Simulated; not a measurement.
# Metal on semiconductor: SiC/NbB2, part 2 of 5

Is SiC/NbB2 a contact for electrons or for holes? The semiconductor is SiC zinc blende(111), undoped, with its far face capped by hydrogen, and the metal is NbB2 AlB2(0001), with SiC wurtzite(0001) between them (whole bilayers). After relaxation the nearest pair at the metal is B–Si at 2.87 Å, at a slant, too long for a bond. The common net has a side of 3.09 Å, which strains the semiconductor by -0.2 %, the layer between by +0.0 % and the metal by -0.6 %, against typed lattice constants near PBE's. The first steps treat the bulk crystals alone.

PBE DFT, plane waves, PAW files (the session's first sound run).

So far: Set-up; The strained electrode, 6 atoms, electrode SiC zinc blende(111).

## Step 3: The strained electrode, 3 atoms, electrode NbB2 AlB2(0001)

System of this step: NbB2. The structure is hexagonal, space group P6/mmm (No. 191). Conventional cell: a = 3.090 Å, b = 3.090 Å, c = 3.335 Å, α = 90.00°, β = 90.00°, γ = 120.00°. Nearest to Nb lie 12 B at 2.44 Å. Nearest to B lie 3 B at 1.78 Å and 6 Nb at 2.44 Å. Farther neighbours are not listed.

The electrode is held to the junction's net and relaxed along the normal; its spacing is used for the ideal lead layers.

File input.yaml:

```yaml
crystal:
  lattice:
    - [3.09, 0.0, 0.0]
    - [-1.545, 2.6760184977, 0.0]
    - [0.0, 0.0, 3.3349453376]
  atoms:
    - { symbol: Nb, position: [0.0, 0.0, 0.0] }
    - { symbol: B, position: [0.3333333333, 0.6666666667, 0.5] }
    - { symbol: B, position: [0.6666666667, 0.3333333333, 0.5] }
kpoints:
  mp_grid: { grid: [12, 12, 9] }
scf:
  occupations: { method: fermi_dirac, width: 0.1 }
  max_iter: 150
hamiltonian:
  xc: pbe
relax:
  f_tol: 0.01
  max_steps: 40
  cell: { fix: [a, b, angles] }
```

On the command line:

```sh
$ dft run input.yaml --threads 4 --pin off --max-ram 16384MiB --backend cpu --events-out ev --progress --plain --runs-dir out
```

Numbers of over 12 decimals in the logs are rounded to 6 here.

The program printed:

```text
[...]
Crystal: 3 atoms, lattice volume = 27.576 Å³
Basis set: ecut = 420 eV, 551 PW (Γ), exchange–correlation on 48×48×48 points (8 copies of the dense FFT grid, shifted against one another)
Bands: 14, of which v1, the nominal top of the filled ones, is band 10 counted from 1 (9 counted from 0)
Symmetry: 24 space group operations
[...]
k-points: 95 of 1296
[...]
SCF iter   1: F=—  HF=-4866.321147 eV  |F-HF|=—  |Δ(HF+E_count)|=         —  Δρ=1.36e-3  dr2=2.69e-4  ethr=1.77e-3  ⟨swp⟩=5.1  Hψ=7091  notcnv=0
[...]
SCF iter   6: F=-4866.320922 eV  HF=-4866.320922 eV  |F-HF|=8.19e-10  |Δ(HF+E_count)|=   1.55e-8  Δρ=3.11e-6  dr2=1.24e-9  ethr=1.89e-10  ⟨swp⟩=1.9  Hψ=4445  notcnv=0
SCF 1 converged in 6 iterations: F = -4866.320922 eV  dr2 = 1.24e-9
[...]
relax step   1: F+E_penalty+E_count = -4866.32092193 eV  Δ(F+E_penalty+E_count) = +0.000e0 eV  max|allowed force component| = 1.727e-16 eV/Å  Δτ_max = 0.0000 Å  P = +3.120 GPa  Ω = 27.576 Å³  fix = [a, b, alpha, beta, gamma]  reactions: a +3.809, b +3.809 GPa  (6 SCF iters, dr2 threshold 1.00e-7 eV, accepted)
Crystal: 3 atoms, lattice volume = 27.715 Å³
Basis set: ecut = 420 eV, 563 PW (Γ), exchange–correlation on 48×48×48 points (8 copies of the dense FFT grid, shifted against one another)
[...]
SCF iter   6: F=-4866.321288 eV  HF=-4866.321288 eV  |F-HF|=2.73e-12  |Δ(HF+E_count)|=  1.00e-10  Δρ=2.28e-7  dr2=9.33e-12  ethr=2.96e-12  ⟨swp⟩=1.0  Hψ=3614  notcnv=0
SCF 2 converged in 6 iterations: F = -4866.321288 eV  dr2 = 9.33e-12
relax step   2: F+E_penalty+E_count = -4866.32128767 eV  Δ(F+E_penalty+E_count) = -3.657e-4 eV  max|allowed force component| = 1.110e-16 eV/Å  Δτ_max = 0.0000 Å  P = +1.735 GPa  Ω = 27.715 Å³  energy of the carried Pulay correction = -1.738e-4 eV  fix = [a, b, alpha, beta, gamma]  reactions: a +2.842, b +2.842 GPa  (6 SCF iters, dr2 threshold 3.00e-7 eV, accepted)
Crystal: 3 atoms, lattice volume = 27.685 Å³
[...]
SCF iter   6: F=-4866.321371 eV  HF=-4866.321371 eV  |F-HF|=9.09e-13  |Δ(HF+E_count)|=  5.46e-12  Δρ=5.08e-8  dr2=4.85e-13  ethr=1.00e-12  ⟨swp⟩=1.0  Hψ=3040  notcnv=0
SCF 3 converged in 6 iterations: F = -4866.321371 eV  dr2 = 4.85e-13
relax step   3: F+E_penalty+E_count = -4866.32137085 eV  Δ(F+E_penalty+E_count) = -8.319e-5 eV  max|allowed force component| = 1.234e-16 eV/Å  Δτ_max = 0.0000 Å  P = +2.031 GPa  Ω = 27.685 Å³  energy of the carried Pulay correction = -1.363e-4 eV  fix = [a, b, alpha, beta, gamma]  reactions: a +3.049, b +3.049 GPa  (6 SCF iters, dr2 threshold 3.00e-7 eV, accepted)
[...]
SCF iter   8: F=-4866.321533 eV  HF=-4866.321533 eV  |F-HF|=0.00e0  |Δ(HF+E_count)|=  3.64e-12  Δρ=1.27e-10  dr2=3.97e-18  ethr=1.00e-12  ⟨swp⟩=1.5  Hψ=3135  notcnv=0
SCF 4 converged in 8 iterations: F = -4866.321533 eV  dr2 = 3.97e-18
relax step   4: F+E_penalty+E_count = -4866.32153307 eV  Δ(F+E_penalty+E_count) = -1.622e-4 eV  max|allowed force component| = 2.344e-16 eV/Å  Δτ_max = 0.0000 Å  P = +2.037 GPa  Ω = 27.685 Å³  fix = [a, b, alpha, beta, gamma]  reactions: a +3.053, b +3.053 GPa  stress off target by 5.41e-3 GPa on what of the cell is left free  SCF on the basis re-selected at this cell (its energy is not comparable with the rows above)  (8 SCF iters)
basis re-selected at this cell: Δ(F+E_penalty+E_count) = -1.622e-4 eV, ΔP = +0.007 GPa vs the last step (what re-selecting the basis moved, of the pressure what is left beyond the Pulay correction that the steps carried, after the strain that the cell walked since its last selection, with what the two solves' SCF thresholds leave and, on support functions, any second-order correction that the steps lacked; it is no m [...]
SCF converged after 8 iterations
Free energy (F): -4866.321533 eV
[...]
Internal energy: -4866.288242 eV  (E = F + TS)
E sigma→0 (E₀):  -4866.304887 eV
Entropy (-TS):   -0.033291 eV (-11.097 meV/atom)
Fermi energy:    18.439422 eV
[...]
--- Stress (GPa, compression-positive) ---
        3.053217      -0.000000       0.000000
       -0.000000       3.053217       0.000000
        0.000000       0.000000       0.005412
  P = ⅓ Tr σ = 2.0373 GPa (20.373 kbar)
--- Relaxed structure (3 steps of the walk, 3 accepted, 1 SCFs on fresh bases) ---
[...]
cell:  # Å, volume = 27.6850 Å³
    - [3.090000, 0, 0.0]
    - [-1.545000, 2.676018, 0.0]
    - [0.0, 0.0, 3.348083]
  atoms:
    - { symbol: Nb, position: [0, 0, 0.0] }
    - { symbol: B, position: [0.333333, 0.666667, 0.5] }
    - { symbol: B, position: [0.666667, 0.333333, 0.5] }
```

The job ended after 2.9 s (4 threads of Arm Neoverse V1, shared host; peak memory 0.35 GiB; 8.8 s of CPU time).

Step by step:

```
step  energy less that of the first step (eV)  largest force component (eV/Å)  pressure (GPa)  volume (Å³)
   1                                   0.0000                          0.0000            3.12        27.58
   2                                  -0.0004                          0.0000            1.73        27.71
   3                                  -0.0004                          0.0000            2.03        27.68
  4*                                  -0.0006                          0.0000            2.04        27.68
```

Relaxation steps marked * repeat the geometry before them on a plane-wave basis chosen anew for their cell, so energy and pressure can jump there.

Forces are held to the 24 operations that the run works with; a distortion that breaks them can't arise in this run.

```
conventional cell, symmetrised  before  after  change
                         a (Å)   3.090  3.090  +0.0 %
                         b (Å)   3.090  3.090  +0.0 %
                         c (Å)   3.335  3.348  +0.4 %
              volume (Å³/atom)    9.19   9.23  +0.4 %
```

The relaxed structure:

```xyz
3
Lattice="3.0900 0.0000 0.0000 -1.5450 2.6760 0.0000 0.0000 0.0000 3.3481" Properties=species:S:1:pos:R:3 pbc="T T T"
Nb    0.0000    0.0000    0.0000
B     0.0000    1.7840    1.6740
B     1.5450    0.8920    1.6740
```

Numbers from this step:

```yaml
free_energy: -4866.3215 eV
fermi_energy: 18.44 eV
pressure: 2.037 GPa
```

## Step 4: Relaxing the interfaces

System of this step: SiC/NbB2. The cell holds 23 atoms: 7 C, 7 Si, 6 B, 2 Nb and 1 H. Its edges and angles: a = 3.090 Å, b = 3.090 Å, c = 39.617 Å, α = 90.0°, β = 90.0°, γ = 120.0°. Vacuum lies along c.

The bonds at the contact set its dipole, and with it the barrier heights, so the interface is relaxed first in a short slab. The dipole correction removes the field between the unlike outer faces.

File input.yaml:

```yaml
crystal:
  lattice:
    - [3.09, 0.0, 0.0]
    - [-1.545, 2.6760184977, 0.0]
    - [0.0, 0.0, 39.6174536749]
  atoms:
    - { symbol: C, position: [0.0, 0.0, 0.201931201] }
    - { symbol: Si, position: [0.33333333, 0.66666667, 0.2179144846] }
    - { symbol: C, position: [0.33333333, 0.66666667, 0.2658643356] }
    - { symbol: Si, position: [0.66666667, 0.33333333, 0.2818476193] }
    - { symbol: C, position: [0.66666667, 0.33333333, 0.3297974702] }
    - { symbol: Si, position: [0.0, 0.0, 0.3457807539] }
    - { symbol: C, position: [0.0, 0.0, 0.3942442421] }
    - { symbol: Si, position: [0.33333333, 0.66666667, 0.4099850317] }
    - { symbol: C, position: [0.33333333, 0.66666667, 0.4582311914] }
    - { symbol: Si, position: [0.0, 0.0, 0.473971981] }
    - { symbol: C, position: [0.0, 0.0, 0.5222181408] }
    - { symbol: Si, position: [0.33333333, 0.66666667, 0.5379589303] }
    - { symbol: C, position: [0.33333333, 0.66666667, 0.5862050901] }
    - { symbol: Si, position: [0.0, 0.0, 0.6019458796] }
    - { symbol: B, position: [0.33333333, 0.66666667, 0.6297114197] }
    - { symbol: B, position: [0.66666667, 0.33333333, 0.6297114197] }
    - { symbol: Nb, position: [0.0, 0.0, 0.6718007646] }
    - { symbol: B, position: [0.33333333, 0.66666667, 0.7138901094] }
    - { symbol: B, position: [0.66666667, 0.33333333, 0.7138901094] }
    - { symbol: Nb, position: [0.0, 0.0, 0.7559794542] }
    - { symbol: B, position: [0.33333333, 0.66666667, 0.798068799] }
    - { symbol: B, position: [0.66666667, 0.33333333, 0.798068799] }
    - { symbol: H, position: [0.0, 0.0, 0.1741656608] }
kpoints:
  mp_grid: { grid: [8, 8, 1] }
scf:
  occupations: { method: fermi_dirac, width: 0.1 }
  max_iter: 150
hamiltonian:
  xc: pbe
efield:
  axis: 3
  dipole_correction: true
relax:
  f_tol: 0.04
  max_steps: 60
output:
  forces: true
```

The program printed:

```text
[...]
Crystal: 23 atoms, lattice volume = 327.593 Å³
Basis set: ecut = 420 eV, 6385 PW (Γ), exchange–correlation on 48×48×540 points (8 copies of the dense FFT grid, shifted against one another)
Bands: 74, of which v1, the nominal top of the filled ones, is band 51 counted from 1 (50 counted from 0)
Symmetry: 6 space group operations
[...]
k-points: 10 of 64 (time reversal used)
[...]
SCF iter   1: F=—  HF=-16264.794087 eV  |F-HF|=—  |Δ(HF+E_count)|=         —  Δρ=6.50e-3  dr2=2.97e0  ethr=1.77e-3  p=-0.133 e·Å  D=-7.32e-2 V/Å  ΔV_dip=2.90 eV  dr2_dipole=9.91e-1  V_vac-E_F(+/−)=5.62/2.72 eV  ⟨swp⟩=13.4  Hψ=5056  notcnv=0  defer=41
efield: sawtooth ramp at fractional position 0.9361 (placed from the atoms, in the widest stretch of the axis that holds none; the zero of the levels goes with the place), width 0.1000; the density the first Hamiltonian is built on has a dipole p = -0.133 e·Å; the dipole correction subtracts the counter field D = -7.32e-2 V/Å, which shifts the + side's vacuum level by +2.90 eV against the − side's; the planar-averaged density in the ramp window peaks in size at 7.7e-5 e/Å³
[...]
SCF iter   2: F=—  HF=-16266.162731 eV  |F-HF|=—  |Δ(HF+E_count)|=    1.37e0  Δρ=1.51e-2  dr2=8.66e1  ethr=1.77e-3  p=-0.105 e·Å  D=-5.81e-2 V/Å  ΔV_dip=2.30 eV  dr2_dipole=4.92e1  V_vac-E_F(+/−)=6.82/4.52 eV  ⟨swp⟩=5.9  Hψ=1627  notcnv=0  defer=89  recentre
[...]
SCF iter  11: F=-16264.565557 eV  HF=-16264.565607 eV  |F-HF|=5.02e-5  |Δ(HF+E_count)|=   1.38e-5  Δρ=2.04e-5  dr2=2.56e-5  ethr=3.96e-8  p=-0.172 e·Å  D=-9.52e-2 V/Å  ΔV_dip=3.77 eV  dr2_dipole=2.55e-5  V_vac-E_F(+/−)=6.19/2.42 eV  ⟨swp⟩=4.2  Hψ=2840  notcnv=0
SCF 1 converged in 11 iterations: F = -16264.565557 eV  dr2 = 2.56e-5
[...]
relax step   1: F+E_penalty+E_count = -16264.56555707 eV  Δ(F+E_penalty+E_count) = +0.000e0 eV  max|allowed force component| = 4.697e0 eV/Å  Δτ_max = 0.0000 Å  (11 SCF iters, dr2 threshold 4.00e-5 eV, accepted)
[...]
SCF iter   1: F=—  HF=-16265.604315 eV  |F-HF|=—  |Δ(HF+E_count)|=         —  Δρ=1.03e-2  dr2=1.39e0  ethr=1.46e-3  p=-0.172 e·Å  D=-9.52e-2 V/Å  ΔV_dip=3.77 eV  dr2_dipole=6.32e-2  V_vac-E_F(+/−)=6.14/2.37 eV  ⟨swp⟩=1.6  Hψ=2918  notcnv=0  defer=77
efield: sawtooth ramp at fractional position 0.9361 (handed on by an earlier solve), width 0.1000; the density the first Hamiltonian is built on has a dipole p = -0.172 e·Å; the dipole correction subtracts the counter field D = -9.52e-2 V/Å, which shifts the + side's vacuum level by +3.77 eV against the − side's; the planar-averaged density in the ramp window peaks in size at 6.2e-6 e/Å³
[...]
SCF iter   2: F=—  HF=-16265.513212 eV  |F-HF|=—  |Δ(HF+E_count)|=   9.11e-2  Δρ=6.65e-3  dr2=3.43e-1  ethr=1.38e-3  p=-0.200 e·Å  D=-1.10e-1 V/Å  ΔV_dip=4.37 eV  dr2_dipole=4.02e-3  V_vac-E_F(+/−)=6.18/1.82 eV  ⟨swp⟩=3.5  Hψ=1437  notcnv=0  defer=76
[...]
SCF iter   6: F=-16265.414712 eV  HF=-16265.414769 eV  |F-HF|=5.75e-5  |Δ(HF+E_count)|=   8.30e-5  Δρ=6.90e-5  dr2=6.71e-5  ethr=9.90e-8  p=-0.179 e·Å  D=-9.89e-2 V/Å  ΔV_dip=3.92 eV  dr2_dipole=1.37e-6  V_vac-E_F(+/−)=6.16/2.24 eV  ⟨swp⟩=4.4  Hψ=3376  notcnv=0
SCF 2 converged in 6 iterations: F = -16265.414712 eV  dr2 = 6.71e-5
relax step   2: F+E_penalty+E_count = -16265.41471163 eV  Δ(F+E_penalty+E_count) = -8.492e-1 eV  max|allowed force component| = 2.578e0 eV/Å  Δτ_max = 0.1485 Å  (6 SCF iters, dr2 threshold 1.00e-4 eV, accepted)
[...]
SCF iter   6: F=-16266.141737 eV  HF=-16266.141833 eV  |F-HF|=9.59e-5  |Δ(HF+E_count)|=   5.88e-5  Δρ=8.37e-5  dr2=7.98e-5  ethr=9.90e-8  p=-0.178 e·Å  D=-9.85e-2 V/Å  ΔV_dip=3.90 eV  dr2_dipole=2.90e-5  V_vac-E_F(+/−)=6.18/2.28 eV  ⟨swp⟩=4.6  Hψ=3305  notcnv=0
SCF 3 converged in 6 iterations: F = -16266.141737 eV  dr2 = 7.98e-5
relax step   3: F+E_penalty+E_count = -16266.14173730 eV  Δ(F+E_penalty+E_count) = -7.270e-1 eV  max|allowed force component| = 1.757e0 eV/Å  Δτ_max = 0.1947 Å  (6 SCF iters, dr2 threshold 1.00e-4 eV, accepted)
[...]
relax step   4: F+E_penalty+E_count = -16266.86390767 eV  Δ(F+E_penalty+E_count) = -7.222e-1 eV  max|allowed force component| = 1.754e0 eV/Å  Δτ_max = 0.2000 Å  (8 SCF iters, dr2 threshold 1.00e-4 eV, accepted)
[...]
relax step   5: F+E_penalty+E_count = -16267.45259798 eV  Δ(F+E_penalty+E_count) = -5.887e-1 eV  max|allowed force component| = 9.946e-1 eV/Å  Δτ_max = 0.1940 Å  (8 SCF iters, dr2 threshold 1.00e-4 eV, accepted)
[...]
relax step   6: F+E_penalty+E_count = -16267.80788200 eV  Δ(F+E_penalty+E_count) = -3.553e-1 eV  max|allowed force component| = 5.557e-1 eV/Å  Δτ_max = 0.2000 Å  (9 SCF iters, dr2 threshold 1.00e-4 eV, accepted)
[...]
relax step   7: F+E_penalty+E_count = -16267.95978582 eV  Δ(F+E_penalty+E_count) = -1.519e-1 eV  max|allowed force component| = 2.707e-1 eV/Å  Δτ_max = 0.2000 Å  (12 SCF iters, dr2 threshold 9.64e-5 eV, accepted)
[...]
relax step   8: F+E_penalty+E_count = -16267.97176498 eV  Δ(F+E_penalty+E_count) = -1.198e-2 eV  max|allowed force component| = 4.193e-1 eV/Å  Δτ_max = 0.1062 Å  (18 SCF iters, dr2 threshold 1.74e-5 eV, accepted)
[...]
relax step   9: F+E_penalty+E_count = -16267.97744760 eV  Δ(F+E_penalty+E_count) = -5.683e-3 eV  max|allowed force component| = 1.249e-1 eV/Å  Δτ_max = 0.0184 Å  (7 SCF iters, dr2 threshold 4.17e-5 eV, accepted)
SCF iter   1: F=—  HF=-16267.979970 eV  |F-HF|=—  |Δ(HF+E_count)|=         —  Δρ=1.14e-3  dr2=6.76e-3  ethr=4.09e-4  p=-0.158 e·Å  D=-8.75e-2 V/Å  ΔV_dip=3.47 eV  dr2_dipole=3.36e-4  V_vac-E_F(+/−)=6.18/2.71 eV  ⟨swp⟩=2.0  Hψ=1059  notcnv=0  defer=99
[...]
SCF iter  10: F=-16267.978719 eV  HF=-16267.978719 eV  |F-HF|=3.55e-8  |Δ(HF+E_count)|=   2.81e-8  Δρ=2.67e-6  dr2=2.04e-8  ethr=9.90e-11  p=-0.161 e·Å  D=-8.91e-2 V/Å  ΔV_dip=3.53 eV  dr2_dipole=8.60e-10  V_vac-E_F(+/−)=6.18/2.65 eV  ⟨swp⟩=5.2  Hψ=2448  notcnv=0
[...]
SCF 10 converged in 10 iterations: F = -16267.978719 eV  dr2 = 2.04e-8
relax step  10: F+E_penalty+E_count = -16267.97871944 eV  Δ(F+E_penalty+E_count) = -1.272e-3 eV  max|allowed force component| = 8.149e-3 eV/Å  Δτ_max = 0.0151 Å  (10 SCF iters, accepted)
NSCF: frozen V_eff on 10 k-points
the band table was solved once a step of the walk had ended and its energy, with any forces and stress, was formed, with the checks that follow a solve (5277 applications of the Hamiltonian). They found nothing against the state; the energy, forces and stress were not computed again (output.eigenvalues in the input reference)
SCF converged after 10 iterations
Free energy (F): -16267.978719 eV
[...]
Internal energy: -16267.882063 eV  (E = F + TS)
E sigma→0 (E₀):  -16267.930391 eV
Entropy (-TS):   -0.096656 eV (-4.202 meV/atom)
Fermi energy:    6.808325 eV
Dipole field:    D = -0.089121 V/Å  (p = -0.161343 e·Å, saw-weighted, corrected)
Work function:   Φ+ = 6.1832 eV   Φ− = 2.6528 eV
Levels:          The Fermi level and band energies are counted from a zero that moves with the ramp; work functions are not
Vacuum region:   at the solve's end the planar-averaged density reaches 2.17e-5 e/Å³ inside the ramp window [0.9132, 0.0637] (bound 1e-5 e/Å³)
[...]
--- Forces (eV/Å), atoms counted from 1 ---
  atom   1  C      0.00000000    -0.00000000    -0.00093317
  atom   2  Si     0.00000000     0.00000000     0.00032265
  atom   3  C     -0.00000000    -0.00000000     0.00240928
  atom   4  Si     0.00000000     0.00000000    -0.00390778
  atom   5  C      0.00000000    -0.00000000     0.00627269
  atom   6  Si     0.00000000     0.00000000    -0.00258254
  atom   7  C      0.00000000    -0.00000000     0.00128884
  atom   8  Si     0.00000000     0.00000000     0.00102541
  atom   9  C      0.00000000     0.00000000    -0.00233525
  atom  10  Si     0.00000000    -0.00000000     0.00554808
  atom  11  C      0.00000000    -0.00000000    -0.00814671
  atom  12  Si     0.00000000     0.00000000     0.00500193
  atom  13  C      0.00000000     0.00000000    -0.00113977
  atom  14  Si     0.00000000    -0.00000000     0.00374480
  atom  15  B      0.00000000    -0.00000000    -0.00097574
  atom  16  B      0.00000000     0.00000000     0.00599951
  atom  17  Nb    -0.00000000     0.00000000    -0.00662879
  atom  18  B      0.00000000    -0.00000000    -0.00314856
  atom  19  B      0.00000000     0.00000000    -0.00067674
  atom  20  Nb     0.00000000     0.00000000    -0.00076840
  atom  21  B      0.00000000    -0.00000000    -0.00133445
  atom  22  B      0.00000000     0.00000000    -0.00019232
  atom  23  H      0.00000000     0.00000000     0.00119836
  max |Σ_I F_I| component: 4.13e-5 eV/Å
--- Band table (eV; the first three rows and the last of 10) ---
  k-point 0: bands = [... 47 lower, 5.9652, 5.9652, 6.3502, 6.3502, 7.0406, 7.6253, 7.6253, 8.3946, ... 19 higher]
  k-point 1: bands = [... 47 lower, 5.4164, 5.5429, 6.6015, 7.0592, 7.3080, 7.8559, 7.8771, 8.8562, ... 19 higher]
  k-point 2: bands = [... 47 lower, 4.9574, 5.0925, 5.7580, 7.2176, 7.4823, 8.0471, 8.5310, 8.9688, ... 19 higher]
  k-point 9: bands = [... 47 lower, 5.0552, 5.2762, 6.0782, 6.4249, 7.1980, 8.4659, 8.7854, 9.0092, ... 19 higher]
--- Relaxed structure (10 steps of the walk, 10 accepted, 0 SCFs on fresh bases) ---
  F+E_penalty+E_count = -16267.97871944 eV   max|allowed force component| = 8.149e-3 eV/Å
  atoms:
    - { symbol: C, position: [4.187316499924566e-17, -1.5145764903786017e-17, 0.192165] }
    - { symbol: Si, position: [0.333333, 0.666667, 0.207255] }
    - { symbol: C, position: [0.333333, 0.666667, 0.255086] }
    - { symbol: Si, position: [0.666667, 0.333333, 0.271115] }
    - { symbol: C, position: [0.666667, 0.333333, 0.318965] }
    - { symbol: Si, position: [4.013273184470726e-17, -1.514576490378602e-17, 0.334956] }
    - { symbol: C, position: [3.9135029957331994e-17, -1.5145764903786017e-17, 0.382813] }
    - { symbol: Si, position: [0.333333, 0.666667, 0.398912] }
    - { symbol: C, position: [0.333333, 0.666667, 0.446915] }
    - { symbol: Si, position: [3.9886842446425326e-17, -1.514576490378603e-17, 0.462998] }
    - { symbol: C, position: [3.951454720864685e-17, -1.514576490378603e-17, 0.511017] }
    - { symbol: Si, position: [0.333333, 0.666667, 0.527124] }
    - { symbol: C, position: [0.333333, 0.666667, 0.575389] }
    - { symbol: Si, position: [4.1781381662584394e-17, -1.514576490378603e-17, 0.592124] }
    - { symbol: B, position: [0.333333, 0.666667, 0.650498] }
    - { symbol: B, position: [0.666667, 0.333333, 0.648813] }
    - { symbol: Nb, position: [9.286335322174894e-17, -1.514576490378634e-17, 0.693058] }
    - { symbol: B, position: [0.333333, 0.666667, 0.734479] }
    - { symbol: B, position: [0.666667, 0.333333, 0.734236] }
    - { symbol: Nb, position: [9.055161034495575e-17, -1.5145764903785934e-17, 0.775830] }
    - { symbol: B, position: [0.333333, 0.666667, 0.817573] }
    - { symbol: B, position: [0.666667, 0.333333, 0.817612] }
    - { symbol: H, position: [4.162891294650433e-17, -1.5145764903786014e-17, 0.164251] }
```

It took 80 s on 4 threads; peak memory 0.93 GiB.

(Continued in part 3 of 5.)

[Logs are printed without paths, hosts, clocks, repeated set-up lines and the standing remarks that a program may print on its own settings, such as how far it seeks lower states.]

[Hosts, paths, dates, database ids (printed as entryN), source tags and the programs' standing remarks are cut or masked in the printed files.]
